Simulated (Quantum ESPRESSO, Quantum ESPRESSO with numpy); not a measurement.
# MgH2 (invented, CdI2 type): deformation potentials from strained cells, part 2 of 2

Aim: how do the band edges of MgH2 (invented, CdI2 type) move and split under small strains? The cell was relaxed beforehand at this level; its volume lies 23.4 % under that of the starting entry.

Quantum ESPRESSO 7.5; DFT LDA, scalar-relativistic, plane waves, GBRV ultrasoft pseudopotentials.

So far. Step 2 (Ground state): At this level the gap is 3.65 eV on the k-mesh of the self-consistent run, which can miss the band edges. Step 3 (Effective masses): The refined gap is 3.488 eV, 165 meV under the value on the ground-state mesh, which misses an extremum.

### Step 14. Ground state of the strained cell: along z, -1 %

The cell differs from the one that the last finished run ended in (c 4.225 → 4.142 Å).

relax.in

```
&CONTROL
  calculation   = 'relax'
  prefix        = 'x'
  outdir        = './tmp'
  pseudo_dir    = './pseudo'
  tprnfor       = .true.
  tstress       = .true.
  forc_conv_thr = 1.5d-04
  etot_conv_thr = 1.0d-06
  nstep         = 40
/
&SYSTEM
  ibrav       = 0
  nat         = 3
  ntyp        = 2
  ecutwfc     = 45.0
  ecutrho     = 270.0
  occupations = 'fixed'
  nbnd        = 8
/
&ELECTRONS
  conv_thr         = 1.0d-10
  mixing_beta      = 0.7
  electron_maxstep = 100
/
&IONS
/
ATOMIC_SPECIES
 Mg     24.3050  Mg.upf
 H       1.0080  H.upf
CELL_PARAMETERS angstrom
     2.967122932    0.000000000    0.000000000
    -1.483561466    2.569603835    0.000000000
     0.000000000    0.000000000    4.141724442
ATOMIC_POSITIONS crystal
 Mg     0.000000000   0.000000000   0.000000000
 H      0.333333333   0.666666667   0.223590574
 H      0.666666667   0.333333333   0.776409426
K_POINTS automatic
 6 6 4 0 0 0
```

On the command line:

```
$ OMP_NUM_THREADS=1 mpirun -n 4 pw.x -nk 4 -in relax.in > relax.out
```

Elapsed: 5.5 s, on 4 MPI ranks of Arm Neoverse V1, shared host; peak memory 0.15 GiB.

### Step 15. Strained cell: along z, -1 %

bands.in

```
&CONTROL
  verbosity = 'high'
  calculation   = 'bands'
  prefix        = 'x'
  outdir        = './tmp'
  pseudo_dir    = './pseudo'
/
&SYSTEM
  nbnd = 12
  ibrav       = 0
  nat         = 3
  ntyp        = 2
  ecutwfc     = 45.0
  ecutrho     = 270.0
  occupations = 'fixed'
/
&ELECTRONS
  diago_full_acc = .true.
  diago_thr_init = 1.0d-9
  conv_thr         = 1.0d-10
  mixing_beta      = 0.7
  electron_maxstep = 100
/
ATOMIC_SPECIES
 Mg     24.3050  Mg.upf
 H       1.0080  H.upf
CELL_PARAMETERS angstrom
     2.967122932    0.000000000    0.000000000
    -1.483561466    2.569603835    0.000000000
     0.000000000    0.000000000    4.141724442
ATOMIC_POSITIONS crystal
 Mg     0.000000000   0.000000000   0.000000000
 H      0.333333333   0.666666667   0.225628130
 H      0.666666667   0.333333333   0.774371870
K_POINTS crystal
 10
  -0.446057312  0.446057312  0.386753058 1
   0.000000000 -0.446057312  0.386753058 1
  -0.446057312  0.000000000 -0.386753058 1
   0.333333333  0.333333333  0.000000000 1
  -0.369112946  0.184922843  0.000012664 1
  -0.184190103 -0.184922843  0.000012664 1
  -0.369112946  0.184190103 -0.000012664 1
  -0.184190103  0.369112946 -0.000012664 1
  -0.184922843 -0.184190103 -0.000012664 1
   0.184922843 -0.369112946 -0.000012664 1
```

On the command line:

```
$ OMP_NUM_THREADS=1 mpirun -n 4 pw.x -nk 4 -in bands.in > bands.out
```

Run time: 1.1 s. Hardware: 4 MPI ranks; peak memory 0.15 GiB.

From the highest filled level of the list; bands 1 to 6 are filled. Levels at the listed points:

```csv
k1,k2,k3,band 4 (eV),band 5 (eV),band 6 (eV),band 7 (eV),band 8 (eV),band 9 (eV)
-0.4461,0.4461,0.3868,-40.54,-2.634,-1.079,3.436,5.203,11.58
0,-0.4461,0.3868,-40.54,-2.634,-1.079,3.436,5.203,11.58
-0.4461,0,-0.3868,-40.54,-2.634,-1.079,3.436,5.203,11.58
0.3333,0.3333,0,-40.57,-1.562,-1.562,4.011,7.643,7.643
-0.3691,0.1849,0,-40.54,-4.801,0,6.519,6.532,8.241
-0.1842,-0.1849,0,-40.54,-4.801,0,6.519,6.532,8.241
-0.3691,0.1842,0,-40.54,-4.801,0,6.519,6.532,8.241
-0.1842,0.3691,0,-40.54,-4.801,0,6.519,6.532,8.241
-0.1849,-0.1842,0,-40.54,-4.801,0,6.519,6.532,8.241
0.1849,-0.3691,0,-40.54,-4.801,0,6.519,6.532,8.241
```

### Step 16. Deformation potentials

Levels of different cells share no zero. Differences between bands need none; single edges are taken against the potential at the nuclei and a deep semicore band.

This step: DFT LDA, scalar-relativistic, plane waves, GBRV ultrasoft pseudopotentials (Quantum ESPRESSO with numpy post-processing).

This step gave:

```
modulus for uniform scaling (Voigt)     : 36.1 GPa
conduction volume potential             : 1.341 eV, from the deepest semicore band
valence volume potential                : 1.506 eV, from the deepest semicore band
longitudinal constants                  : 121.6, 121.6, 17.2 GPa, along x, y and z of the run's Cartesian frame, ions relaxed
effective acoustic potentials           : 2.99, 3.74 eV, electrons and holes, as the scattering model takes them: the volume part, with a shear part where a uniaxial potential or b and d were obtained; below cubic symmetry the r.m.s. over the strain directions that were run, each counted once
bulk modulus                            : 14.5 GPa
volume deformation potential of the gap : -0.165 eV, dE_gap/dlnV
pressure coefficient of the gap         : -261.2 meV/GPa
```

Central differences at +-0.01; hydro per unit volume strain; mean over a degenerate set; potential at the nuclei: smooth potential under a Gaussian of 0.2 Å, mean over atoms; neither reference gives absolute potentials. Deformation, by row:

```csv
strain,band,point,kx (Å⁻¹),ky (Å⁻¹),kz (Å⁻¹),"dE/d(strain), from the electrostatic potential at the nuclei (eV)",the same from the deepest semicore band (eV),lowest branch less the mean (eV),highest branch less the mean (eV)
hydro,conduction,"(0,0.45,-0.39)",-0.945,0.545,0.581,0.086,1.341,-,-
hydro,conduction,K,0.706,-1.223,0,-2.589,-1.334,-,-
hydro,valence,Γ-K 0.55,-0.782,0.001,0,0.251,1.506,-,-
xx,conduction,"(0,0.45,-0.39)",-0.945,0.545,0.581,-3.303,-1.464,-,-
xx,conduction,"(0,0.45,-0.39)",0,-1.091,0.581,4.483,6.322,-,-
xx,conduction,K,0.706,-1.223,0,-5.953,-4.114,-,-
xx,valence,Γ-K 0.55,-0.782,0.001,0,1.041,2.88,-,-
xx,valence,Γ-K 0.55,-0.39,-0.677,0,2.678,4.517,-,-
xx,valence,Γ-K 0.55,-0.392,-0.676,0,2.666,4.505,-,-
zz,conduction,"(0,0.45,-0.39)",-0.945,0.545,0.581,1.675,1.762,-,-
zz,conduction,K,0.706,-1.223,0,4.141,4.228,-,-
zz,valence,Γ-K 0.55,-0.782,0.001,0,-3.497,-3.41,-,-
```

One per cent more volume, by uniform scaling, moves the gap of 3.49 eV by -2 meV.

### Step 17. Results

```yaml
modulus_for_uniform_scaling_voigt: 36.1 GPa
conduction_volume_potential: 1.341 eV, from the deepest semicore band
valence_volume_potential: 1.506 eV, from the deepest semicore band
longitudinal_constants: 121.6, 121.6, 17.2 GPa, along x, y and z of the run's Cartesian frame, ions relaxed
effective_acoustic_potentials: 2.99, 3.74 eV, electrons and holes, as the scattering model takes them: the volume part, with a shear part where a uniaxial potential or b and d were obtained; below cubic symmetry the r.m.s. over the strain directions that were run, each counted once
bulk_modulus: 14.5 GPa
volume_deformation_potential_of_the_gap: -0.165 eV, dE_gap/dlnV
pressure_coefficient_of_the_gap: -261.2 meV/GPa
```

In words: The gap changes by -0.17 eV per unit of uniform volume strain, and by -261 meV per GPa of hydrostatic pressure. The gap hardly moves with uniform scaling of the cell. Pressure strains the axes unevenly, the soft one most, so the pressure coefficient follows from the strain along each axis and is not the volume potential over the bulk modulus. Differences between bands need no reference. Shifts of a single edge depend on the reference, and neither one used here is absolute. The structure was built on a prototype and is not known to exist; its stability against other structures was not tested. Below cubic symmetry pressure strains the axes unequally, so the pressure coefficient is built from the potentials along the axes and differs from −a/B.

[Launcher and loader lines and one remark on files are left out of these logs.]

[Logs are printed without paths, hosts, clocks, repeated set-up lines and the standing remarks that a program may print on its own settings, such as how far it seeks lower states.]

[Hosts, paths, dates, database ids (printed as entryN), source tags and the programs' standing remarks are cut or masked in the printed files.]
